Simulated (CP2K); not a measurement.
**NEXAFS of methylammonium monohydrate from linear-response TDDFT**

Where do the core excitations of methylammonium monohydrate lie (N K edge), and which settings decide that?

Main program and level: CP2K 2026.2; linear-response TDDFT with core-valence separation, all-electron GAPW.

### 1. The structure

Bond lengths: C1–N2 1.469 Å, C1–H4 1.092 Å, C1–H5 1.092 Å, C1–H6 1.092 Å, N2–H7 1.025 Å, N2–H8 1.048 Å, N2–H9 1.025 Å, O3–H10 0.981 Å, O3–H11 0.982 Å. Angles: C1–N2–H7 112.6°, C1–N2–H8 110.7°, C1–N2–H9 112.6°, H7–N2–H8 106.0°, H7–N2–H9 108.4°, H8–N2–H9 106.0°, N2–C1–H4 107.9°, N2–C1–H5 107.9°, N2–C1–H6 107.9°, H4–C1–H5 111.0°, H4–C1–H6 111.0°, H5–C1–H6 111.0°, H10–O3–H11 99.3°.

### 2. Geometry

The start structure is a rough guess, built from the bonding pattern.

run.inp

```
&GLOBAL
  PROJECT mol
  RUN_TYPE GEO_OPT
  PRINT_LEVEL LOW
  PREFERRED_DIAG_LIBRARY SCALAPACK
&END GLOBAL
&MOTION
  &GEO_OPT
    OPTIMIZER BFGS
    MAX_ITER 160
    MAX_FORCE 1.0E-3
    RMS_FORCE 6.0E-4
    MAX_DR 2.0E-2
    RMS_DR 1.0E-2
  &END GEO_OPT
&END MOTION
&FORCE_EVAL
  &DFT
    BASIS_SET_FILE_NAME BASIS_MOLOPT_UZH
    POTENTIAL_FILE_NAME POTENTIAL_UZH
    CHARGE 1
    &MGRID
      CUTOFF 320
      REL_CUTOFF 40
    &END MGRID
    &POISSON
      PERIODIC NONE
      PSOLVER WAVELET
    &END POISSON
    &SCF
      EPS_SCF 1.0E-6
      MAX_SCF 60
    &END SCF
    &XC
      &XC_FUNCTIONAL PBE
      &END XC_FUNCTIONAL
    &END XC
  &END DFT
  &SUBSYS
    &CELL
      ABC 11 11 11
      PERIODIC NONE
    &END CELL
    &TOPOLOGY
      &CENTER_COORDINATES
      &END CENTER_COORDINATES
    &END TOPOLOGY
    &COORD
      C     0.492900   -1.202900   -0.721900
      N    -0.237900    0.071300   -0.757100
      O    -0.303900    1.262100    1.574700
      H     1.517000   -0.994000   -0.406700
      H    -0.009800   -1.858600   -0.008400
      H     0.472000   -1.629000   -1.726600
      H    -1.221100   -0.045500   -1.022700
      H    -0.245200    0.520300    0.189600
      H     0.190300    0.753800   -1.390900
      H    -0.961700    1.201800    2.300600
      H     0.307500    1.920700    1.969400
    &END COORD
    &KIND C
      BASIS_SET TZV2P-MOLOPT-PBE-GTH-q4
      POTENTIAL GTH-PBE-q4
    &END KIND
    &KIND N
      BASIS_SET TZV2P-MOLOPT-PBE-GTH-q5
      POTENTIAL GTH-PBE-q5
    &END KIND
    &KIND O
      BASIS_SET TZV2P-MOLOPT-PBE-GTH-q6
      POTENTIAL GTH-PBE-q6
    &END KIND
    &KIND H
      BASIS_SET TZV2P-MOLOPT-PBE-GTH-q1
      POTENTIAL GTH-PBE-q1
    &END KIND
  &END SUBSYS
&END FORCE_EVAL
```

Launch:

```bash
OMP_NUM_THREADS=2 cp2k.psmp -i run.inp -o run.out
```

Numbers of over 12 decimals in the logs are rounded to 6 here.

The log of the run:

```text
 [... set-up and first SCF ...]
    13 DIIS/Diag.  0.43E-06    0.6     0.00000064       -36.2080655364 -1.20E-11
  *** SCF run converged in    13 steps ***
  Electronic density on regular grids:        -21.9999999683        0.0000000317
  Core density on regular grids:               22.9999999988       -0.0000000012
  Total charge density on r-space grids:        1.0000000305
  Total charge density g-space grids:           1.0000000305
  Overlap energy of the core charge distribution:               1.11432e-06
[...]
Total charge density on r-space grids:        1.0000000954
  Total charge density g-space grids:           1.0000000954
  Overlap energy of the core charge distribution:               1.04621e-06
  Self energy of the core charge distribution:                -90.971320
  Core Hamiltonian energy:                                     27.287214
  Hartree energy:                                              37.908464
  Exchange-correlation energy:                                -10.435966
  Total energy:                                               -36.211607
 ENERGY| Total FORCE_EVAL ( QS ) energy [hartree]            -36.211607
```

Wall time 71 s (2 threads of Arm Neoverse V2, shared host); peak memory 0.78 GiB.

The optimisation converged. Bond lengths (Å): C1–N2 1.505, C–H 1.093, N–H 1.028 to 1.065, O–H 0.974.

### 3. N K edge, PBEh(45%), aug-cc-pVDZ

These atoms are excited: N2 (bonded to C and 3 H, gives 1 H bond).

run.inp

```
&GLOBAL
  PROJECT mol
  RUN_TYPE ENERGY
  PRINT_LEVEL LOW
  PREFERRED_DIAG_LIBRARY SCALAPACK
&END GLOBAL
&FORCE_EVAL
  &DFT
    BASIS_SET_FILE_NAME EMSL_BASIS_SETS
    POTENTIAL_FILE_NAME POTENTIAL
    AUTO_BASIS RI_XAS MEDIUM
    CHARGE 1
    &MGRID
      CUTOFF 300
      REL_CUTOFF 50
      NGRIDS 5
    &END MGRID
    &QS
      METHOD GAPW
    &END QS
    &POISSON
      PERIODIC NONE
      PSOLVER WAVELET
    &END POISSON
    &SCF
      SCF_GUESS ATOMIC
      EPS_SCF 1.0E-07
      MAX_SCF 60
    &END SCF
    &XC
      &XC_FUNCTIONAL
        &HYB_GGA_XC_PBEH
          _BETA 0.45
        &END HYB_GGA_XC_PBEH
      &END XC_FUNCTIONAL
      &HF
        FRACTION 0.45
        &MEMORY
          MAX_MEMORY 4800
        &END MEMORY
      &END HF
    &END XC
    &XAS_TDP
      &DONOR_STATES
        DEFINE_EXCITED BY_INDEX
        ATOM_LIST 2
        STATE_TYPES 1s
        N_SEARCH 3
        LOCALIZE
      &END DONOR_STATES
      TAMM_DANCOFF T
      N_EXCITED 24
      GRID N 150 200
      &KERNEL
        RI_REGION 3
        &XC_FUNCTIONAL
          &HYB_GGA_XC_PBEH
            _BETA 0.45
          &END HYB_GGA_XC_PBEH
        &END XC_FUNCTIONAL
        &EXACT_EXCHANGE
          FRACTION 0.45
        &END EXACT_EXCHANGE
      &END KERNEL
    &END XAS_TDP
    &LOCALIZE
    &END LOCALIZE
  &END DFT
  &SUBSYS
    &CELL
      ABC 13 13 13
      PERIODIC NONE
    &END CELL
    &TOPOLOGY
      &CENTER_COORDINATES
      &END CENTER_COORDINATES
    &END TOPOLOGY
    &COORD
      C     0.499129   -1.221468   -0.738409
      N    -0.240348    0.089559   -0.765751
      O    -0.317053    1.306012    1.651419
      H     1.528326   -1.033679   -0.420544
      H     0.003042   -1.885218   -0.024579
      H     0.486050   -1.665157   -1.738327
      H    -1.214252   -0.046086   -1.067301
      H    -0.260829    0.559284    0.189699
      H     0.186924    0.743809   -1.433510
      H    -0.993811    1.202570    2.343990
      H     0.322822    1.950372    2.003312
    &END COORD
    &KIND C
      BASIS_SET aug-cc-pVDZ
      POTENTIAL ALL
    &END KIND
    &KIND N
      BASIS_SET aug-cc-pVDZ
      POTENTIAL ALL
    &END KIND
    &KIND O
      BASIS_SET aug-cc-pVDZ
      POTENTIAL ALL
    &END KIND
    &KIND H
      BASIS_SET aug-cc-pVDZ
      POTENTIAL ALL
    &END KIND
  &END SUBSYS
&END FORCE_EVAL
```

The log of the run:

```text
[banner, memory and clock lines left out]
 [... set-up lines ...]
 [... banner ...]
 TOTAL NUMBERS AND MAXIMUM NUMBERS
  Total number of            - Atomic kinds:                                   4
                             - Atoms:                                         11
                             - Shell sets:                                    64
                             - Shells:                                        67
                             - Primitive Cartesian functions:                107
                             - Cartesian basis functions:                    147
                             - Spherical basis functions:                    141
  Maximum angular momentum of the orbital basis functions:                     2
 SCF PARAMETERS         Density guess:                                    ATOMIC
                        max_scf:                                              60
                        max_scf_history:                                       0
                        max_diis:                                              4
                        eps_scf:                                        1.00E-07
                        eps_scf_history:                                0.00E+00
                        eps_diis:                                       1.00E-01
                        eps_eigval:                                     1.00E-05
                        level_shift [a.u.]:                             0.000000
                        Mixing method:                           DIRECT_P_MIXING
                        No outer SCF
 Extrapolation method: initial_guess
 Number of electrons:                                                         28
 Number of occupied orbitals:                                                 14
 Number of molecular orbitals:                                                14
 Number of orbital functions:                                                141
 Number of independent orbital functions:                                    141
 SCF WAVEFUNCTION OPTIMIZATION
  Step     Update method      Time    Convergence         Total energy    Change
     1 P_Mix/Diag. 0.40E+00    7.0     0.50939670      -169.2171443818 -1.69E+02
     2 P_Mix/Diag. 0.40E+00    1.9     0.31168367      -170.4522585000 -1.24E+00
     3 P_Mix/Diag. 0.40E+00    1.8     0.19029930      -171.2347647887 -7.83E-01
     4 P_Mix/Diag. 0.40E+00    1.9     0.11548563      -171.7305790665 -4.96E-01
     5 P_Mix/Diag. 0.40E+00    1.9     0.06989182      -172.0382599189 -3.08E-01
     6 DIIS/Diag.  0.35E-02    1.7     0.04285839      -172.2266757929 -1.88E-01
     7 DIIS/Diag.  0.11E-02    1.7     0.00041344      -172.5149764906 -2.88E-01
     8 DIIS/Diag.  0.24E-03    1.7     0.00013454      -172.5149779352 -1.44E-06
     9 DIIS/Diag.  0.18E-03    1.7     0.00008178      -172.5149779871 -5.19E-08
    10 DIIS/Diag.  0.95E-04    1.7     0.00004070      -172.5149779964 -9.26E-09
    11 DIIS/Diag.  0.18E-04    1.7     0.00000568      -172.5149780080 -1.16E-08
    12 DIIS/Diag.  0.30E-05    1.7     0.00000145      -172.5149780082 -2.39E-10
    13 DIIS/Diag.  0.20E-05    1.7     0.00000068      -172.5149780082 -9.09E-12
    14 DIIS/Diag.  0.84E-06    1.7     0.00000025      -172.5149780082 -7.11E-13
    15 DIIS/Diag.  0.12E-06    1.7     0.00000004      -172.5149780082 -2.56E-13
  *** SCF run converged in    15 steps ***
  Electronic density on regular grids:        -22.3328934069        5.6671065931
  Core density on regular grids:               29.0000000000       -0.0000000000
  Hard and soft densities (Lebedev):         -133.0154785411     -127.3483714988
  Total Rho_soft + Rho1_hard - Rho1_soft      -28.0000004492
  Total charge density (r-space):               0.9999995508
  Total Rho_soft + Rho0_soft (g-space):         0.9999994918
  Overlap energy of the core charge distribution:               2.73317e-06
  Self energy of the core charge distribution:               -161.106235
  Core Hamiltonian energy:                                    -17.311202
  Hartree energy:                                              53.805178
  Exchange-correlation energy:                                 -6.268620
  Hartree-Fock Exchange energy:                               -10.166805
  GAPW| Exc from hard and soft atomic rho1:                    -7.022468
  GAPW| local Eh = 1 center integrals:                        -24.444829
  Total energy:                                              -172.514978
  !===========================================================================!
  !                              XAS TDP                                      !
  !    Starting TDDFPT driven X-rays absorption spectroscopy calculations     !
  !===========================================================================!
  # Create and initialize the XAS_TDP environment
 LOCALIZE| The spread relative to a set of orbitals is computed
 LOCALIZE| Orbitals to be localized: Those with index between          1 and        3
 LOCALIZE| Spread defined by the Berry phase operator
 LOCALIZE| Optimal unitary transformation generated by Jacobi algorithm
  XAS_TDP| Reference calculation: Restricted Closed-Shell Kohn-Sham
  XAS_TDP| Tamm-Dancoff Approximation (TDA): On
  XAS_TDP| Transition Dipole Representation: VELOCITY
  XAS_TDP| EPS_PGF_XAS: 1.0E-05 (= EPS_PGF_ORB)
  XAS_TDP| EPS_FILTER: 1.0E-10
  XAS_TDP| Radial Grid(s) Info: Kind,  na,  nr
                                   N, 150, 200
  XAS_TDP| RI Region's Radius:  3.00 Ang
  XAS_TDP| XC Kernel Functional(s) used for the kernel:
 [... set-up lines ...]
  XAS_TDP| Exact Exchange Kernel: Yes
  EXACT_EXCHANGE| Scale: 0.450
  EXACT_EXCHANGE| Potential : Coulomb
  EXACT_EXCHANGE| EPS_SCREENING: 1.0E-08
  XAS_TDP| Overlap matrix occupation:  1.00
  # Localizing core orbitals for better identification
    Spread Functional     sum_in -w_i ln(|z_in|^2)    sum_in w_i(1-|z_in|^2)
                          sum_in w_i(1-|z_in|^2)/n
    Initial Spread (Berry) :                 0.2227985074        0.2226070347
                                             0.0742023449
    Localization by iterative Jacobi rotation
    Localization  for spin   1 converged in      1 iterations
    Spread Functional     sum_in -w_i ln(|z_in|^2)    sum_in w_i(1-|z_in|^2)
                          sum_in w_i(1-|z_in|^2)/n
    Total Spread (Berry) :                   0.2227984938        0.2226070212
                                             0.0742023404
  # Diagonalize localized MOs wrt the KS matrix in the subspace of each excited
    atom for better donor state identification.
  # Assign the relevant subset of the    3  lowest energy MOs to excited atoms
                    Associated    Associated        Distance to   MO spread (Ang^2)
  Spin  MO index    atom index     atom kind    MO center (Ang)   -w_i ln(|z_ij|^2)
     1         2             2             N          2.132E-05           1.985E-02
  # Integrating the xc kernel on the atomic grids ...
      Excited atom, natoms in RI_REGION:
                 2                    9
  # Computing the RI 3-center Coulomb integrals ...
  # Computing the RI 3-center Exchange integrals for batch    1(/   1) of 1 atoms of kind: N
  # Start of calculations for donor state of type 1s for atom   2 of kind N
    The following localized MO(s) have been associated with the donor state(s)
    based on the overlap with the components of a minimal STO basis:
                                             Spin   MO index     overlap(sum)
                                                1          2          0.99632
    The next best overlap for spin 1 is 0.00000 for MO with index    1
    Mulliken population analysis retricted to the associated MO(s) yields:
                                                  Spin  MO index     charge
                                                     1         2      0.997
    Calculations done:
    First singlet XAS excitation energy (eV):                400.520682
  !===========================================================================!
  !     End of TDDFPT driven X-rays absorption spectroscopy calculations      !
  !===========================================================================!
 ENERGY| Total FORCE_EVAL ( QS ) energy [hartree]           -172.514978
```

The job ended after 36 s (2 threads; peak memory 1.4 GiB; 63 s of CPU time).

141 basis functions. The leading line of an atom is its first one with 35 % of the strongest within 2.5 eV of its lowest line over the strength cut. The first lines with a strength over 0.0015, states within 0.01 eV together:

| atom | energy (eV) | states | strength, one atom |
| --- | --- | --- | --- |
| N2 (bonded to C and 3 H, gives 1 H bond) | 400.52 | 1 | 0.0110 |
|  | 401.26 | 1 | 0.0412 |
|  | 402.10 | 1 | 0.0334 |
|  | 402.60 | 1 | 0.0200 |
|  | 403.61 | 1 | 0.0124 |
|  | 403.98 | 1 | 0.0015 |
|  | 404.96 | 1 | 0.0115 |

On this uncorrected scale the thresholds (GW2X ionisation energy less its shift, from the run below) lie at N2 408.5 eV; lines above them are discretised continuum.

Broadened with Gaussians of full width 0.5 eV, alike atoms added (oscillator strength per eV; rows of zeros left out):

| E (eV) | sum |
| --- | --- |
| 400.00 | 0.001 |
| 400.25 | 0.009 |
| 400.50 | 0.021 |
| 400.75 | 0.016 |
| 401.00 | 0.037 |
| 401.25 | 0.077 |
| 401.50 | 0.043 |
| 401.75 | 0.022 |
| 402.00 | 0.056 |
| 402.25 | 0.059 |
| 402.50 | 0.045 |
| 402.75 | 0.030 |
| 403.00 | 0.007 |
| 403.25 | 0.006 |
| 403.50 | 0.021 |
| 403.75 | 0.020 |
| 404.00 | 0.007 |
| 404.25 | 0.002 |
| 404.50 | 0.002 |
| 404.75 | 0.014 |
| 405.00 | 0.025 |
| 405.25 | 0.022 |
| 405.50 | 0.023 |
| 405.75 | 0.011 |
| 406.00 | 0.003 |
| 406.25 | 0.003 |
| 406.50 | 0.007 |
| 406.75 | 0.011 |
| 407.00 | 0.009 |
| 407.25 | 0.011 |
| 407.50 | 0.022 |
| 407.75 | 0.018 |
| 408.00 | 0.004 |
| 408.25 | 0.001 |

### 4. GW2X correction, N K edge

Changed: GW2X switched on. The orbitals of the earlier run with this functional and basis are copied in, so most of the SCF is skipped.

Changes to run.inp since step 3:

```diff
@@ -25,3 +25,3 @@
     &SCF
-      SCF_GUESS ATOMIC
+      SCF_GUESS RESTART
       EPS_SCF 1.0E-07
@@ -64,2 +64,4 @@
       &END KERNEL
+      &GW2X
+      &END GW2X
     &END XAS_TDP
```

The log of the run:

```text
 [... SCF ...]
 Total energy:                                              -172.514978
 [...]
  # Start of calculations for donor state of type 1s for atom   2 of kind N
    The following localized MO(s) have been associated with the donor state(s)
    based on the overlap with the components of a minimal STO basis:
                                             Spin   MO index     overlap(sum)
                                                1          2          0.99632
    The next best overlap for spin 1 is 0.00000 for MO with index    1
    Mulliken population analysis retricted to the associated MO(s) yields:
                                                  Spin  MO index     charge
                                                     1         2      0.997
    - GW2X correction for donor MO with spin  1 and MO index    2:
                             iteration                convergence (eV)
                                     1                       14.594822
                                     2                        2.116146
                                     3                        0.020459
                                     4                        0.000002
      Final GW2X shift for this donor MO (eV):   6.033587
    Calculations done:
    First singlet XAS excitation energy (eV):                406.554267
    Ionization potentials for XPS (GW2X):                    414.535635
  !===========================================================================!
  !     End of TDDFPT driven X-rays absorption spectroscopy calculations      !
  !===========================================================================!
 ENERGY| Total FORCE_EVAL ( QS ) energy [hartree]           -171.649984
```

It took 12 s on 2 threads; peak memory 1.4 GiB.

The closing ENERGY line (-171.650 Ha) differs from the SCF total energy (-172.515 Ha); it is printed after the GW2X step and isn't used here.

Against PBEh(45%) in aug-cc-pVDZ, the leading line moves by +6.04 eV, to 407.30 eV.

| atom | GW2X shift (eV) | core ionisation energy (eV) | leading line (eV) | term value (eV) |
| --- | --- | --- | --- | --- |
| N2 | 6.03 | 414.54 | 407.30 | 7.24 |

(Part 1 of 2 ends here.)

[Banner, clock and machine lines of the logs are left out without a mark of their own.]

[Logs are printed without paths, hosts, clocks, repeated set-up lines and the standing remarks that a program may print on its own settings, such as how far it seeks lower states.]

[Hosts, paths, dates, database ids (printed as entryN), source tags and the programs' standing remarks are cut or masked in the printed files.]
